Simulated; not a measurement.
# RbZnH3 (model cell, started as cubic perovskite with Zn in the octahedra): phonons and vibrational spectra

How does RbZnH3 (model cell, started as cubic perovskite with Zn in the octahedra) vibrate, and is this structure a minimum?

Calculated with an electronic-structure code; DFT PBEsol, scalar-relativistic, plane waves, PAW; PAW set soft_1.

The structure was built from a prototype and need not be the compound's stable phase.

**1. Set-up**

The structure is cubic, space group Pm-3m (No. 221). Conventional cell: a = 4.096 Å, b = 4.096 Å, c = 4.096 Å, α = 90.00°, β = 90.00°, γ = 90.00°. Nearest to Rb lie 12 H at 2.90 Å. Zn has 6 H at 2.05 Å nearest. Nearest to H lie 2 Zn at 2.05 Å and 4 Rb at 2.90 Å and 8 H at 2.90 Å. Farther neighbours are not listed.

**2. Bringing the structure to rest**

Harmonic phonons are second derivatives at a point where the forces vanish, and they are wanted at zero stress, so atoms and cell are relaxed first.

File input.yaml:

```yaml
crystal:
  lattice:
    - [4.0964, 0.0, 0.0]
    - [0.0, 4.0964, 0.0]
    - [0.0, 0.0, 4.0964]
  atoms:
    - { symbol: Rb, position: [0.0, 0.0, 0.0] }
    - { symbol: Zn, position: [0.5, 0.5, 0.5] }
    - { symbol: H, position: [0.5, 0.5, 0.0] }
    - { symbol: H, position: [0.5, 0.0, 0.5] }
    - { symbol: H, position: [0.0, 0.5, 0.5] }
kpoints:
  mp_grid: { grid: [10, 10, 10] }
hamiltonian:
  xc: pbesol
  pseudopotentials: { kind: paw, paw: { folder: soft_1 }, xc_functional: pbe }
scf:
  occupations: { method: gaussian, width: 0.1 }
output:
  forces: true
  stress: true
  eigenvalues: true
  write_density: true
  write_potential: true
  elf: true
  volumetric_format: npy
relax:
  adjacent_minimum: "off"
  f_tol: 0.005
  max_steps: 80
  cell: { stress_tol: 0.05 }
```

The run is started by

```bash
> dft run input.yaml --threads 4 --pin off --max-ram 16384MiB --backend cpu --events-out ev --progress --plain --runs-dir out
```

Numbers of over 12 decimals in the logs are rounded to 6 here.

The log of the run:

```text
Engine: dft, aarch64-unknown-linux-gnu
Pseudopotentials: kind: paw
Pseudopotential: Rb, paw, valence charge 9, recommended cutoff 420 eV (normal), soft_1/Rb.paw
Pseudopotential: Zn, paw, valence charge 12, recommended cutoff 420 eV (normal), soft_1/Zn.paw
Pseudopotential: H, paw, valence charge 1, recommended cutoff 420 eV (normal), soft_1/H.paw
Functional definition: PBEsol
  exchange = pbesol_x
  correlation = pbesol_c
Crystal: 5 atoms, lattice volume = 68.740 Å³
Basis set: ecut = 420 eV, 1357 PW (Γ), exchange–correlation on 60×60×60 points (8 copies of the dense FFT grid, shifted against one another)
Bands: 17, of which v1, the nominal top of the filled ones, is band 12 counted from 1 (11 counted from 0)
Symmetry: 48 space group operations
Space group: Pm-3m (ITA 221), of the structure as read, at distance tolerance 4.1e-5 Å
k-points: 56 of 1000
Non-local potential: Rb, projectors of the file, l = 0: 3, l = 1: 2, l = 2: 2
Non-local potential: Zn, projectors of the file, l = 0: 2, l = 1: 2, l = 2: 3, l = 3: 1
Non-local potential: H, projectors of the file, l = 0: 2, l = 1: 1
PAW form: soft (Blöchl's): semilocal exchange-correlation on the pseudo side does not see the compensation charge
PAW frozen core: Rb, regenerated for the run's functional, and the local potential with it (the file was generated under x = pbe(κ = 0.804, μ = 0.219515), c = pbe(β = 0.066725))
PAW frozen core: Zn, regenerated for the run's functional, and the local potential with it (the file was generated under x = pbe(κ = 0.804, μ = 0.219515), c = pbe(β = 0.066725))
PAW one-centre angular grid: Rb, 110 points (default); XC on 64 Gauss nodes
PAW one-centre angular grid: Zn, 590 points (default); XC on 64 Gauss nodes
PAW one-centre angular grid: H, 110 points (default); XC on 64 Gauss nodes
Initial density: superposition of atomic densities (chi_scale 0.1, normalization cell, long waves kept (reshape's long-wave potential 0.00 eV rms))
Initial wavefunctions: pseudopotential atomic-orbital guess
Functional: x = pbesol(κ = 0.804, μ = 0.123457), c = pbesol(β = 0.046)
SCF iter   1: F=—  HF=-6546.749119 eV  |F-HF|=—  |Δ(HF+E_count)|=         —  Δρ=1.08e-1  dr2=7.00e0  ethr=3.10e-3  ⟨swp⟩=5.6  Hψ=5336  notcnv=0
preconditioner: auto → Kerker (q_TF=auto, 2.289 Å⁻¹)  [metal: Δε(μ)=0.113 eV  Ē_g=10.141 eV  σ=0.100 eV  W_gap=0.45  n_scr=18 (ndim 8)  ℏωp=21.0 eV  f_vac=0.000  D(μ)=0.48/eV (n_scr^D=0)]
SCF iter   2: F=—  HF=-6545.324076 eV  |F-HF|=—  |Δ(HF+E_count)|=    1.43e0  Δρ=4.53e-2  dr2=7.71e-1  ethr=3.10e-3  ⟨swp⟩=3.2  Hψ=2615  notcnv=0  defer=50
SCF iter   3: F=—  HF=-6544.942523 eV  |F-HF|=—  |Δ(HF+E_count)|=   3.82e-1  Δρ=1.81e-2  dr2=3.79e-1  ethr=3.10e-3  ⟨swp⟩=2.0  Hψ=2065  notcnv=0  defer=52
SCF iter   4: F=—  HF=-6544.859347 eV  |F-HF|=—  |Δ(HF+E_count)|=   8.32e-2  Δρ=8.09e-3  dr2=4.71e-2  ethr=1.58e-3  ⟨swp⟩=2.8  Hψ=1973  notcnv=0  defer=51
SCF iter   5: F=—  HF=-6544.857163 eV  |F-HF|=—  |Δ(HF+E_count)|=   2.18e-3  Δρ=2.59e-3  dr2=3.30e-3  ethr=1.96e-4  ⟨swp⟩=2.1  Hψ=1876  notcnv=0  defer=51
SCF iter   6: F=—  HF=-6544.856370 eV  |F-HF|=—  |Δ(HF+E_count)|=   7.93e-4  Δρ=4.39e-4  dr2=1.83e-4  ethr=1.37e-5  ⟨swp⟩=2.0  Hψ=1473  notcnv=0  defer=49
SCF iter   7: F=—  HF=-6544.856349 eV  |F-HF|=—  |Δ(HF+E_count)|=   2.05e-5  Δρ=3.45e-4  dr2=5.52e-5  ethr=7.62e-7  ⟨swp⟩=2.8  Hψ=1484  notcnv=0  defer=49
SCF iter   8: F=—  HF=-6544.856332 eV  |F-HF|=—  |Δ(HF+E_count)|=   1.75e-5  Δρ=2.64e-5  dr2=2.70e-7  ethr=2.30e-7  ⟨swp⟩=2.0  Hψ=1341  notcnv=0  defer=49
SCF iter   9: F=-6544.856332 eV  HF=-6544.856332 eV  |F-HF|=1.91e-8  |Δ(HF+E_count)|=   1.93e-7  Δρ=1.04e-5  dr2=4.24e-8  ethr=4.17e-10  ⟨swp⟩=14.8  Hψ=8397  notcnv=0
SCF 1 converged in 9 iterations: F = -6544.856332 eV  dr2 = 4.24e-8
  greatest PAW one-centre occupation: 0.983 electrons in one spin orbital (limit 2), on the Zn atom at site 1 (counted from 0), in its partial waves of l = 2
relax step   1: F+E_penalty+E_count = -6544.85633177 eV  Δ(F+E_penalty+E_count) = +0.000e0 eV  max|allowed force component| = 3.371e-29 eV/Å  Δτ_max = 0.0000 Å  P = -5.418 GPa  Ω = 68.740 Å³  (9 SCF iters, dr2 threshold 1.00e-7 eV, accepted)
Crystal: 5 atoms, lattice volume = 59.224 Å³
Basis set: ecut = 420 eV, 1189 PW (Γ), exchange–correlation on 60×60×60 points (8 copies of the dense FFT grid, shifted against one another)
Initial density: handed on by an earlier stage of this run
Initial wavefunctions: those handed on with the density
iter 1 solved again at ethr=3.81e-4 eV; its pass at ethr=3.10e-3 eV (dr2=9.13e-2 eV) is discarded
SCF iter   1: F=—  HF=-6545.081158 eV  |F-HF|=—  |Δ(HF+E_count)|=         —  Δρ=1.40e-2  dr2=9.25e-2  ethr=3.81e-4  ⟨swp⟩=1.0  Hψ=6165  notcnv=0
preconditioner: auto → Resta (q_TF=auto, 2.347 Å⁻¹)  ε∞=4.5  [insulator: Δε(μ)=0.156 eV  Ē_g=12.109 eV  σ=0.100 eV  W_gap=0.54  n_scr=18 (ndim 8)  ℏωp=22.6 eV  f_vac=0.000  D(μ)=0.43/eV (n_scr^D=0)  ε∞_Penn≈4.5]
SCF iter   2: F=—  HF=-6545.055781 eV  |F-HF|=—  |Δ(HF+E_count)|=   2.54e-2  Δρ=5.22e-3  dr2=1.03e-2  ethr=3.81e-4  ⟨swp⟩=2.0  Hψ=1675  notcnv=0
SCF iter   3: F=—  HF=-6545.050976 eV  |F-HF|=—  |Δ(HF+E_count)|=   4.81e-3  Δρ=2.32e-3  dr2=3.65e-3  ethr=4.31e-5  ⟨swp⟩=2.0  Hψ=1791  notcnv=0  defer=1
SCF iter   4: F=—  HF=-6545.050124 eV  |F-HF|=—  |Δ(HF+E_count)|=   8.52e-4  Δρ=8.20e-4  dr2=2.26e-4  ethr=1.52e-5  ⟨swp⟩=2.0  Hψ=1317  notcnv=0  defer=4
SCF iter   5: F=—  HF=-6545.050241 eV  |F-HF|=—  |Δ(HF+E_count)|=   1.17e-4  Δρ=9.08e-5  dr2=6.62e-6  ethr=9.40e-7  ⟨swp⟩=2.0  Hψ=1350  notcnv=0  defer=4
SCF iter   6: F=—  HF=-6545.050240 eV  |F-HF|=—  |Δ(HF+E_count)|=   4.82e-9  Δρ=3.18e-5  dr2=5.94e-7  ethr=2.76e-8  ⟨swp⟩=2.3  Hψ=1217  notcnv=0  defer=4
SCF iter   7: F=-6545.050241 eV  HF=-6545.050241 eV  |F-HF|=5.24e-10  |Δ(HF+E_count)|=   1.60e-7  Δρ=4.69e-6  dr2=1.22e-8  ethr=2.08e-9  ⟨swp⟩=13.2  Hψ=8038  notcnv=0
SCF 2 converged in 7 iterations: F = -6545.050241 eV  dr2 = 1.22e-8
  greatest PAW one-centre occupation: 0.982 electrons in one spin orbital (limit 2), on the Zn atom at site 1 (counted from 0), in its partial waves of l = 2
relax step   2: F+E_penalty+E_count = -6545.05024066 eV  Δ(F+E_penalty+E_count) = -1.939e-1 eV  max|allowed force component| = 5.170e-30 eV/Å  Δτ_max = 0.0000 Å  P = -0.203 GPa  Ω = 59.224 Å³  energy of the carried Pulay correction = +5.839e-3 eV  (7 SCF iters, dr2 threshold 5.00e-7 eV, accepted)
Crystal: 5 atoms, lattice volume = 58.908 Å³
iter 1 solved again at ethr=5.13e-7 eV; its pass at ethr=3.10e-3 eV (dr2=1.23e-4 eV) is discarded
SCF iter   1: F=—  HF=-6545.050644 eV  |F-HF|=—  |Δ(HF+E_count)|=         —  Δρ=5.44e-4  dr2=1.43e-4  ethr=5.13e-7  ⟨swp⟩=2.2  Hψ=5609  notcnv=0
preconditioner: auto → Resta (q_TF=auto, 2.349 Å⁻¹)  ε∞=4.4  [insulator: Δε(μ)=0.154 eV  Ē_g=12.323 eV  σ=0.100 eV  W_gap=0.52  n_scr=18 (ndim 8)  ℏωp=22.7 eV  f_vac=0.000  D(μ)=0.40/eV (n_scr^D=0)  ε∞_Penn≈4.4]
SCF iter   2: F=—  HF=-6545.050604 eV  |F-HF|=—  |Δ(HF+E_count)|=   3.98e-5  Δρ=2.02e-4  dr2=1.67e-5  ethr=5.13e-7  ⟨swp⟩=2.0  Hψ=1398  notcnv=0
SCF iter   3: F=—  HF=-6545.050597 eV  |F-HF|=—  |Δ(HF+E_count)|=   7.01e-6  Δρ=9.21e-5  dr2=5.72e-6  ethr=6.95e-8  ⟨swp⟩=2.0  Hψ=1317  notcnv=0
SCF iter   4: F=—  HF=-6545.050596 eV  |F-HF|=—  |Δ(HF+E_count)|=   1.35e-6  Δρ=3.90e-5  dr2=4.45e-7  ethr=2.38e-8  ⟨swp⟩=2.1  Hψ=1378  notcnv=0
SCF iter   5: F=-6545.050596 eV  HF=-6545.050596 eV  |F-HF|=2.64e-9  |Δ(HF+E_count)|=   1.62e-7  Δρ=3.30e-6  dr2=6.48e-9  ethr=4.28e-10  ⟨swp⟩=9.8  Hψ=7061  notcnv=0
SCF 3 converged in 5 iterations: F = -6545.050596 eV  dr2 = 6.48e-9
relax step   3: F+E_penalty+E_count = -6545.05059583 eV  Δ(F+E_penalty+E_count) = -3.552e-4 eV  max|allowed force component| = 4.770e-29 eV/Å  Δτ_max = 0.0000 Å  P = +0.056 GPa  Ω = 58.908 Å³  energy of the carried Pulay correction = +6.048e-3 eV  (5 SCF iters, dr2 threshold 1.03e-7 eV, accepted)
[...]
relax step   4: F+E_penalty+E_count = -6545.05056385 eV  Δ(F+E_penalty+E_count) = +3.198e-5 eV  max|allowed force component| = 2.577e-30 eV/Å  Δτ_max = 0.0000 Å  P = +0.001 GPa  Ω = 58.974 Å³  energy of the carried Pulay correction = +6.004e-3 eV  (5 SCF iters, dr2 threshold 7.82e-9 eV, accepted)
[...]
relax step   5: F+E_penalty+E_count = -6545.04607273 eV  Δ(F+E_penalty+E_count) = +4.491e-3 eV  max|allowed force component| = 6.727e-30 eV/Å  Δτ_max = 0.0000 Å  P = -0.054 GPa  Ω = 58.974 Å³  stress off target by 5.38e-2 GPa  SCF on the basis re-selected at this cell (its energy is not comparable with the rows above)  (6 SCF iters)
[...]
relax step   6: F+E_penalty+E_count = -6545.04612646 eV  Δ(F+E_penalty+E_count) = -5.373e-5 eV  max|allowed force component| = 6.669e-30 eV/Å  Δτ_max = 0.0000 Å  P = -0.000 GPa  Ω = 58.908 Å³  energy of the carried Pulay correction = +4.272e-5 eV  (5 SCF iters, dr2 threshold 7.24e-9 eV, accepted)
iter 1 solved again at ethr=4.44e-8 eV; its pass at ethr=3.10e-3 eV (dr2=1.07e-5 eV) is discarded
SCF iter   1: F=—  HF=-6545.046056 eV  |F-HF|=—  |Δ(HF+E_count)|=         —  Δρ=4.74e-6  dr2=3.23e-9  ethr=4.44e-8  ⟨swp⟩=4.0  Hψ=8545  notcnv=0
preconditioner: auto → Resta (q_TF=auto, 2.349 Å⁻¹)  ε∞=4.4  [insulator: Δε(μ)=0.154 eV  Ē_g=12.330 eV  σ=0.100 eV  W_gap=0.52  n_scr=18 (ndim 8)  ℏωp=22.7 eV  f_vac=0.000  D(μ)=0.40/eV (n_scr^D=0)  ε∞_Penn≈4.4]
SCF iter   2: F=—  HF=-6545.046067 eV  |F-HF|=—  |Δ(HF+E_count)|=   1.04e-5  Δρ=5.64e-6  dr2=7.94e-9  ethr=1.35e-11  ⟨swp⟩=2.9  Hψ=2077  notcnv=0
SCF iter   3: F=—  HF=-6545.046067 eV  |F-HF|=—  |Δ(HF+E_count)|=  7.24e-10  Δρ=6.74e-7  dr2=4.56e-11  ethr=1.00e-12  ⟨swp⟩=7.0  Hψ=6289  notcnv=0
SCF iter   4: F=-6545.046067 eV  HF=-6545.046067 eV  |F-HF|=3.64e-11  |Δ(HF+E_count)|=  5.55e-10  Δρ=2.98e-7  dr2=1.70e-11  ethr=1.00e-12  ⟨swp⟩=6.3  Hψ=4326  notcnv=0
SCF 7 converged in 4 iterations: F = -6545.046067 eV  dr2 = 1.70e-11
relax step   7: F+E_penalty+E_count = -6545.04606659 eV  Δ(F+E_penalty+E_count) = +5.987e-5 eV  max|allowed force component| = 6.534e-30 eV/Å  Δτ_max = 0.0000 Å  P = -0.000 GPa  Ω = 58.908 Å³  stress off target by 1.50e-4 GPa  SCF on the basis re-selected at this cell (its energy is not comparable with the rows above)  (4 SCF iters)
basis re-selected at this cell: Δ(F+E_penalty+E_count) = +5.987e-5 eV, ΔP = -0.000 GPa vs the last step (what re-selecting the basis moved, of the pressure what is left beyond the Pulay correction that the steps carried, after the strain that the cell walked since its last selection, with what the two solves' SCF thresholds leave and, on support functions, any second-order correction that the steps lacked; it is no m [...]
SCF converged after 4 iterations
Free energy (F): -6545.046067 eV
Harris-Foulkes:  -6545.046067 eV  (|F-HF|=3.64e-11)
Internal energy: -6545.044050 eV  (E = F + TS)
E sigma→0 (E₀):  -6545.045058 eV
Entropy (-TS):   -0.002016 eV (-0.403 meV/atom)
Fermi energy:    6.036555 eV
--- Per-component energies (eV) ---
  E_band       = -52.750415
  E_kinetic    = 368.319042
  E_local      = -2581.792863  (includes V_loc(G=0)·N_el)
  E_nonlocal   = 1010.974285
  E_hartree    = 913.180863
  E_xc         = -227.401746
  E_vxc        = -215.102962  (∫ρ·V_xc dr)
  E_paw        = -4434.244330  (= ΣΔE_a)
  E_vpaw       = -461.506924  (= ΣTr[D̂ρ^β])
  E_aug_tail   = -0.002525  (compensation charges beyond the density's cutoff)
  E_ewald      = -1594.997805
  E_core_change = 0.921027  (= ΣΔE_core)
  E_smearing   = -0.002016  (= −TS)
  E_closure    = -0.000000  (closes the sum)
  Σ components = -6545.046067   (vs F -6545.046067, Δ=0.00e0)
--- Forces (eV/Å), atoms counted from 1 ---
  atom   1  Rb     0.00000000     0.00000000     0.00000000
  atom   2  Zn    -0.00000000    -0.00000000     0.00000000
  atom   3  H     -0.00000000     0.00000000    -0.00000000
  atom   4  H      0.00000000    -0.00000000     0.00000000
  atom   5  H      0.00000000     0.00000000     0.00000000
  max |Σ_I F_I| component: 9.40e-30 eV/Å
--- Stress (GPa, compression-positive) ---
       -0.000150      -0.000000       0.000000
       -0.000000      -0.000150      -0.000000
        0.000000      -0.000000      -0.000150
  P = ⅓ Tr σ = -0.0001 GPa (-0.001 kbar)
--- Band table (eV; the first three rows and the last of 56) ---
  k-point 0: bands = [... 8 lower, -0.3600, -0.3600, 5.7899, 5.7899, 10.6869, 10.6869, 10.6869, 13.8413, ... 1 higher]
  k-point 1: bands = [... 8 lower, -0.3593, -0.3593, 5.5122, 5.8403, 10.5948, 10.5948, 10.7181, 13.4195, ... 1 higher]
  k-point 2: bands = [... 8 lower, -0.3574, -0.3574, 4.7645, 5.9825, 10.3547, 10.3547, 11.0081, 12.5379, ... 1 higher]
  k-point 55: bands = [... 8 lower, -0.3463, 2.4121, 2.4121, 2.4121, 4.7332, 13.2546, 13.2546, 13.2546, ... 1 higher]
--- Relaxed structure (5 steps of the walk, 5 accepted, 2 SCFs on fresh bases) ---
  F+E_penalty+E_count = -6545.04606659 eV   max|allowed force component| = 6.534e-30 eV/Å   (the final SCF, on the basis selected at the relaxed cell)
  cell:  # Å, volume = 58.9084 Å³
    - [3.890981, 0, 0]
    - [0, 3.890981, 0]
    - [0, 0, 3.890981]
  atoms:
    - { symbol: Rb, position: [0, 0, 0] }
    - { symbol: Zn, position: [0.5, 0.5, 0.5] }
    - { symbol: H, position: [0.5, 0.5, 0] }
    - { symbol: H, position: [0.5, 0, 0.5] }
    - { symbol: H, position: [0, 0.5, 0.5] }
```

It took 7.4 s on 4 threads of Arm Neoverse V2, shared host; peak memory 0.39 GiB.

Relaxation path:

```csv
step,energy less that of the first step (eV),largest force component (eV/Å),pressure (GPa),volume (Å³)
1,0.0000,0.0000,-5.42,68.74
2,-0.1939,0.0000,-0.20,59.22
3,-0.1943,0.0000,0.06,58.91
4,-0.1942,0.0000,0.00,58.97
5*,-0.1897,0.0000,-0.05,58.97
6,-0.1898,0.0000,0.00,58.91
7*,-0.1897,0.0000,0.00,58.91
```

Relaxation steps marked * repeat the geometry before them on a plane-wave basis chosen anew for their cell, so energy and pressure can jump there.

The run keeps the 48 symmetry operations that it works with, so distortions that break them were not tested.

```csv
"conventional cell, symmetrised",before,after,change
a (Å),4.096,3.891,-5.0 %
b (Å),4.096,3.891,-5.0 %
c (Å),4.096,3.891,-5.0 %
volume (Å³/atom),13.75,11.78,-14.3 %
```

The relaxed structure:

```xyz
5
Lattice="3.8910 0.0000 0.0000 0.0000 3.8910 0.0000 0.0000 0.0000 3.8910" Properties=species:S:1:pos:R:3 pbc="T T T"
Rb    0.0000    0.0000    0.0000
Zn    1.9455    1.9455    1.9455
H     1.9455    1.9455    0.0000
H     1.9455    0.0000    1.9455
H     0.0000    1.9455    1.9455
```

This step gave:

| Property | Result |
| --- | --- |
| pressure | -1.50e-4 GPa |
| volume per atom | 11.78 Å³ |
| gap on the k-mesh | 0 eV |

Valence density in the ac plane at fractional y = 0.500, with atoms of Zn and H within 0.2 Å of it. It is the smooth field of the valence electrons, not physical close to the nuclei.

Ten steps, logarithmic in the rise over the least value, from '0' (0 e/Å³) to '9' (38 e/Å³), each cell a mean:
```
00000122210000
00000111100000
00000011100000
00000111110000
11001234311001
21112478631112
32112589841112
22112478731112
11001345421011
00000122210000
00000011100000
00000011100000
00000122110000
00000123210000
```
Columns run along a (3.9 Å), rows up along c (3.9 Å). Atoms in or near the plane, at fractional coordinates: Zn at (0.50, 0.50), H at (0.50, 0.00), H at (0.00, 0.50).

ELF in the ac plane at fractional y = 0.500, with atoms of Zn and H within 0.2 Å of it. It is the smooth field of the valence electrons, not physical close to the nuclei.

Ten even steps from '_' (0.02 × 1e-1) to '@' (9.99 × 1e-1), each cell a mean:
```
______::##@@@@@@@@@@**..____
______..++##%%%%%%##==..____
::......::----------::......
**++--::..............::==**
@@%%++::....______....--##@@
@@@@##::..__________..--%%@@
@@@@##::..__________..--%%@@
@@@@##::..__________..--%%@@
@@@@**::....______....--##@@
%%##==::..............::++##
--::....::::::::::::::....::
______..==**######++--..____
______::##@@@@@@@@%%++..____
______--%%@@@@@@@@@@**::____
```
Columns run along a (3.9 Å), rows up along c (3.9 Å). Atoms in or near the plane, at fractional coordinates: Zn at (0.50, 0.50), H at (0.50, 0.00), H at (0.00, 0.50).

Electrostatic potential energy in the ac plane at fractional y = 0.500, with atoms of Zn and H within 0.2 Å of it. With pseudopotentials it is smooth inside the atoms' cores, unlike the true potential.

Ten even steps from '_' (-58 eV) to '@' (9 eV), each cell a mean:
```
@@@@@@@@@@@@##++##@@@@@@@@@@
@@@@@@@@@@@@@@%%@@@@@@@@@@@@
@@@@@@@@@@@@@@@@@@@@@@@@@@@@
@@@@@@@@@@%%######%%@@@@@@@@
@@@@@@@@%%++----==**%%@@@@@@
**%%@@@@**--____..==##@@@@##
--**@@%%**..______--##@@%%++
++##@@@@**::______--##@@@@##
%%@@@@@@%%==::..--++%%@@@@@@
@@@@@@@@@@%%******%%@@@@@@@@
@@@@@@@@@@@@@@%%@@@@@@@@@@@@
@@@@@@@@@@@@@@@@@@@@@@@@@@@@
@@@@@@@@@@@@##**%%@@@@@@@@@@
@@@@@@@@@@%%++--**@@@@@@@@@@
```
Columns run along a (3.9 Å; values clipped at the 3rd and 97th percentile), rows up along c (3.9 Å). Atoms in or near the plane, at fractional coordinates: Zn at (0.50, 0.50), H at (0.50, 0.00), H at (0.00, 0.50).

In this step the volume went from 13.75 to 11.78 Å³/atom.

**3. Relaxation**

The relaxation is repeated from its end on the same settings, as a check that it has come to rest.

input.yaml, as its differences from that of step 2:

```diff
@@ -2,5 +2,5 @@
   lattice:
-    - [4.0964, 0.0, 0.0]
-    - [0.0, 4.0964, 0.0]
-    - [0.0, 0.0, 4.0964]
+    - [3.8909810134, 0.0, 0.0]
+    - [0.0, 3.8909810134, 0.0]
+    - [0.0, 0.0, 3.8909810134]
   atoms:
```

The log of the run:

```text
[...]
Crystal: 5 atoms, lattice volume = 58.908 Å³
Basis set: ecut = 420 eV, 1189 PW (Γ), exchange–correlation on 54×54×54 points (8 copies of the dense FFT grid, shifted against one another)
Bands: 17, of which v1, the nominal top of the filled ones, is band 12 counted from 1 (11 counted from 0)
Symmetry: 48 space group operations
[...]
k-points: 56 of 1000
[...]
--- Relaxed structure (1 steps of the walk, 1 accepted, 1 SCFs on fresh bases) ---
[...]
cell:  # Å, volume = 58.9084 Å³
    - [3.8909810134, 0.0, 0.0]
    - [0.0, 3.8909810134, 0.0]
    - [0.0, 0.0, 3.8909810134]
  atoms:
    - { symbol: Rb, position: [0.0, 0.0, 0.0] }
    - { symbol: Zn, position: [0.5, 0.5, 0.5] }
    - { symbol: H, position: [0.5, 0.5, 0.0] }
    - { symbol: H, position: [0.5, 0.0, 0.5] }
    - { symbol: H, position: [0.0, 0.5, 0.5] }
[key lines of the parts left out:]
SCF converged after 5 iterations
Free energy (F): -6545.046067 eV
Fermi energy:    6.036555 eV
P = ⅓ Tr σ = -0.0001 GPa (-0.001 kbar)
```

Wall time 2.3 s (4 threads); peak memory 0.39 GiB.

Little changed from the start: no atom moved by 0.005 Å and no cell edge by 0.1 %.

Numbers from this step:

```yaml
pressure: -1.49e-4 GPa
```

In this step the volume went from 11.78 to 11.78 Å³/atom.

[end of part 1 of 2]

[Logs are printed without paths, hosts, clocks, repeated set-up lines and the standing remarks that a program may print on its own settings, such as how far it seeks lower states.]

[Hosts, paths, dates, database ids (printed as entryN), source tags and the programs' standing remarks are cut or masked in the printed files.]
